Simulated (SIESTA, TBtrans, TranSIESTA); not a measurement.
## Green-function transport: 4 layers of Au in Al(111), on the host's in-plane sites (partly relaxed at zero bias, lead layers held)

Aim: the current through 4 layers of Au in Al(111), on the host's in-plane sites (partly relaxed at zero bias, lead layers held) as the bias grows, with the potential solved under bias. The current runs along the third cell vector; the first and last atoms are layers of the leads.

Program: SIESTA 5.4.2, TranSIESTA 5.4.2 and TBtrans 5.4.2. Level of theory: PBE, numerical atomic orbitals (SZP), PseudoDojo norm-conserving files converted to PSML; periodic bulk run, in the first sound run; inputs show where later runs differ. Results are calculated unless marked as measured.

### 1. The structure

The cell holds 18 atoms: 14 Al and 4 Au. Its edges and angles: a = 2.857 Å, b = 2.857 Å, c = 42.915 Å, α = 90.0°, β = 90.0°, γ = 60.0°. Regions: left electrode layer, 3 atoms (3 Al); scattering region, 12 atoms (8 Al and 4 Au); right electrode layer, 3 atoms (3 Al). The structure's axis is c.

### 2. Relaxing the channel

The cell was put together by a script, and a conductance hangs on how the channel binds, so the channel relaxes first, in a cell of fixed length. The input lists the atoms that are held; the electrode layers are among them, since they must match the electrode run.

Input file RELAX.fdf:

```
SystemLabel RELAX
NumberOfAtoms 18
NumberOfSpecies 2
%block ChemicalSpeciesLabel
  1 13 Al
  2 79 Au
%endblock ChemicalSpeciesLabel
LatticeConstant 1.0 Ang
%block LatticeVectors
  2.856711 0.000000 0.000000
  1.428356 2.473985 0.000000
  0.000000 0.000000 42.914871
%endblock LatticeVectors
AtomicCoordinatesFormat Ang
%block AtomicCoordinatesAndAtomicSpecies
  0.000000 0.000000 1.166248 1
  1.428356 0.824662 3.498743 1
  2.856711 1.649323 5.831238 1
  0.000000 0.000000 8.163733 1
  1.428356 0.824662 10.496228 1
  2.856711 1.649323 12.828723 1
  0.000000 0.000000 15.277463 2
  1.428356 0.824662 17.842448 2
  2.856711 1.649323 20.407433 2
  0.000000 0.000000 22.972418 2
  1.428356 0.824662 25.421158 1
  2.856711 1.649323 27.753653 1
  0.000000 0.000000 30.086148 1
  1.428356 0.824662 32.418643 1
  2.856711 1.649323 34.751138 1
  0.000000 0.000000 37.083633 1
  1.428356 0.824662 39.416128 1
  2.856711 1.649323 41.748623 1
%endblock AtomicCoordinatesAndAtomicSpecies
XC.Functional GGA
XC.Authors PBE
PAO.BasisSize DZP
PAO.EnergyShift 0.01 Ry
PAO.SplitNorm 0.15
Mesh.Cutoff 300 Ry
ElectronicTemperature 800 K
Spin non-polarized
MaxSCFIterations 70
SCF.MustConverge true
SCF.DM.Tolerance 0.0002
SCF.H.Tolerance 0.002 eV
SCF.Mixer.Method Pulay
SCF.Mixer.Weight 0.05
SCF.Mixer.History 10
WriteMullikenPop 1
%block kgrid.MonkhorstPack
  10 0 0 0.0
  0 10 0 0.0
  0 0 2 0.0
%endblock kgrid.MonkhorstPack
Diag.ParallelOverK true
MD.TypeOfRun Broyden
MD.Steps 40
MD.MaxForceTol 0.05 eV/Ang
MD.MaxDispl 0.15 Ang
Geometry.Must.Converge false
WriteForces true
WriteMDXmol true
%block Geometry.Constraints
  atom [1 -- 3]
  atom [16 -- 18]
%endblock Geometry.Constraints
```

Command:

```sh
> OMP_NUM_THREADS=1 mpirun -n 4 siesta RELAX.fdf > relax.out
```

What it wrote:

```text
[set-up: chosen lines alone; mixer, timer, moment and ruler lines and repeats of a warning are left out throughout]
                           *  WELCOME TO SIESTA  *
reinit: Reading from file RELAX.fdf
reinit: System Label: RELAX
Semicore shell(s) with  8 electrons included in the valence for Au
%block PAO.Basis                 # Define Basis set
# WARNING: This information might be incomplete!
Al                    2                    # Species label, number of l-shells
 n=3   0   2                         # n, l, Nzeta
   6.130      4.449
   1.000      1.000
 n=3   1   2 P   1                   # n, l, Nzeta, Polarization, NzetaPol
   7.969      5.883
   1.000      1.000
Au                    5                    # Species label, number of l-shells
 n=5   0   1                         # n, l, Nzeta
   2.437
   1.000
 n=6   0   2                         # n, l, Nzeta
   6.130      4.444
[... further lines left out ...]
   scf:   66   100118.119707   101221.708006   101221.704284  9.778773********************
   scf:   67    96117.106506    68096.684680    68096.645356**********-81.794028**********
   scf:   68   196406.670113   101983.329864   101983.318572993.127174********************
   scf:   69  2640819.463260   714147.317235   714147.299152******************************
   scf:   70   733215.359245   722337.376883   722337.361936******************************
SCF_NOT_CONV: SCF did not converge in maximum number of steps (required).
[...]
Stopping Program from Node:    0
```

Wall time 17 min (4 MPI ranks of Arm Neoverse V2, shared host); peak memory 1.3 GiB.

The run stopped without converging, so none of its numbers is a property of the system.

One of the self-consistent cycles on the way hit its cap; the geometry one move past that of the least force is carried on.

### 3. One principal layer of the lead

This step: PBE, numerical atomic orbitals (SZP), PseudoDojo norm-conserving files converted to PSML; periodic bulk run (SIESTA 5.4.2).

System of this step: principal layer of the lead. The cell holds 3 atoms: 3 Al. Its edges and angles: a = 2.857 Å, b = 2.857 Å, c = 6.997 Å, α = 90.0°, β = 90.0°, γ = 60.0°. The structure's axis is c.

The half-infinite leads enter through self-energies, which come from the Hamiltonian of one bulk principal layer. This run also gives the lead's Fermi level, to which the junction is matched.

Input file ELEC.fdf:

```
SystemLabel ELEC
NumberOfAtoms 3
NumberOfSpecies 2
%block ChemicalSpeciesLabel
  1 13 Al
  2 79 Au
%endblock ChemicalSpeciesLabel
LatticeConstant 1.0 Ang
%block LatticeVectors
  2.856711 0.000000 0.000000
  1.428356 2.473985 0.000000
  0.000000 0.000000 6.997485
%endblock LatticeVectors
AtomicCoordinatesFormat Ang
%block AtomicCoordinatesAndAtomicSpecies
  0.000000 0.000000 1.166248 1
  1.428356 0.824662 3.498743 1
  2.856711 1.649323 5.831238 1
%endblock AtomicCoordinatesAndAtomicSpecies
XC.Functional GGA
XC.Authors PBE
PAO.BasisSize SZP
PAO.EnergyShift 0.01 Ry
PAO.SplitNorm 0.15
Mesh.Cutoff 300 Ry
ElectronicTemperature 300 K
Spin non-polarized
MaxSCFIterations 200
SCF.MustConverge true
SCF.DM.Tolerance 0.0001
SCF.H.Tolerance 0.001 eV
SCF.Mixer.Method Pulay
SCF.Mixer.Weight 0.05
SCF.Mixer.History 10
WriteMullikenPop 1
%block kgrid.MonkhorstPack
  10 0 0 0.0
  0 10 0 0.0
  0 0 14 0.0
%endblock kgrid.MonkhorstPack
Diag.ParallelOverK true
TS.HS.Save true
TS.DE.Save true
```

Command:

```sh
> OMP_NUM_THREADS=1 mpirun -n 4 siesta ELEC.fdf > main.lead.out
```

What it wrote:

```text
[set-up: chosen lines alone; mixer, timer, moment and ruler lines and repeats of a warning are left out throughout]
                           *  WELCOME TO SIESTA  *
reinit: Reading from file ELEC.fdf
reinit: System Label: ELEC
Semicore shell(s) with  8 electrons included in the valence for Au
%block PAO.Basis                 # Define Basis set
# WARNING: This information might be incomplete!
Al                    2                    # Species label, number of l-shells
 n=3   0   1                         # n, l, Nzeta
   6.130
   1.000
 n=3   1   1 P   1                   # n, l, Nzeta, Polarization, NzetaPol
   7.969
   1.000
Au                    5                    # Species label, number of l-shells
 n=5   0   1                         # n, l, Nzeta
   2.437
   1.000
 n=6   0   1                         # n, l, Nzeta
   6.130
   1.000
 n=5   1   1                         # n, l, Nzeta
   2.867
   1.000
 n=6   1   1                         # n, l, Nzeta
   6.130
   1.000
 n=5   2   1                         # n, l, Nzeta
   4.668
   1.000
%endblock PAO.Basis
siesta: System type = bulk
initatomlists: Number of atoms, orbitals, and projectors:      3    27    54
redata: Spin configuration                          = none
redata: Mesh Cutoff                                 =   300.0000 Ry
redata: Max. number of SCF Iter                     =      200
Total number of electrons:     9.000000
siesta: k-grid: Number of k-points = 760
Attempting to read DM from file... Failed...
InitMesh: MESH = 30 x 30 x 80 = 72000
InitMesh: Mesh cutoff (required, used) =   300.000   361.242 Ry
[...]
iscf     Eharris(eV)        E_KS(eV)     FreeEng(eV)     dDmax    Ef(eV) dHmax(eV)
   scf:    1     -178.762573     -188.121788     -188.125000  1.239966 -4.500942  0.057221
   scf:    2     -188.121945     -188.121866     -188.125093  0.000275 -4.502474  0.054308
   scf:    3     -188.123007     -188.122447     -188.125939  0.005316 -4.531752  0.000295
   scf:    4     -188.122450     -188.122449     -188.125939  0.000076 -4.531687  0.000188
SCF Convergence by DM+H criterion
max |DM_out - DM_in|         :     0.0000761551
max |H_out - H_in|      (eV) :     0.0001875616
SCF cycle converged after 4 iterations
[...]
siesta: E_KS(eV) =             -188.1224
[...]
Max    0.000199    constrained
[...]
siesta: Final energy (eV):
siesta:  Band Struct. =     -81.197762
siesta:       Kinetic =      67.222662
siesta:       Hartree =       0.191483
siesta:         Edftu =       0.000000
siesta:       Eso     =       0.000000
siesta:    Ext. field =       0.000000
siesta:         Exch. =     -75.570002
siesta:         Corr. =     -12.962542
siesta:     Bulk bias =       0.000000
siesta:   Exch.-corr. =     -88.532544
siesta:  Ion-electron =     -60.261964
siesta:       Ion-ion =    -106.742085
siesta:       Ekinion =       0.000000
siesta: D3 dispersion =       0.000000
siesta:         Total =    -188.122449
siesta:         Fermi =      -4.531687
[...]
WARNING: BASIS_ENTHALPY and BASIS_HARRIS_ENTHALPY files are deprecated. They will be removed in future releases.
[...]
Mulliken Atomic Populations:
Atom #   charge [q] valence [e]  Species
     1    -0.000000    3.000000  Al
     2     0.000000    3.000000  Al
     3    -0.000000    3.000000  Al
--------------------
 Total    -0.000000
[...]
Job completed
Job completed
```

Run time: 6.2 s. Hardware: 4 MPI ranks; peak memory 0.73 GiB.

Numbers from this step:

```
free energy                                    : -188.1259 eV
Fermi energy                                   : -4.532 eV
orbitals                                       : 27
largest coupling past the next principal layer : 1.08e-7 eV
```

SIESTA lists orbital radii in bohr. The longest on the lead's atoms, 7.97 bohr, is 4.22 Å, so two such orbitals overlap up to 8.43 Å; the nearest atoms of layers two apart are 9.47 Å apart. The projectors of the pseudopotentials let the Hamiltonian reach a little farther than the overlap.

A principal layer may touch only the next one. The stored Hamiltonian's elements past the next layer are 1.1e-7 eV at most, small enough to leave out.

(Continued in part 2 of 6.)

[Logs are printed without paths, hosts, clocks, repeated set-up lines and the standing remarks that a program may print on its own settings, such as how far it seeks lower states.]

[Hosts, paths, dates, database ids (printed as entryN), source tags and the programs' standing remarks are cut or masked in the printed files.]

[The hand estimate by Mott's formula is printed only where it lies within 25 % of the full integral.]
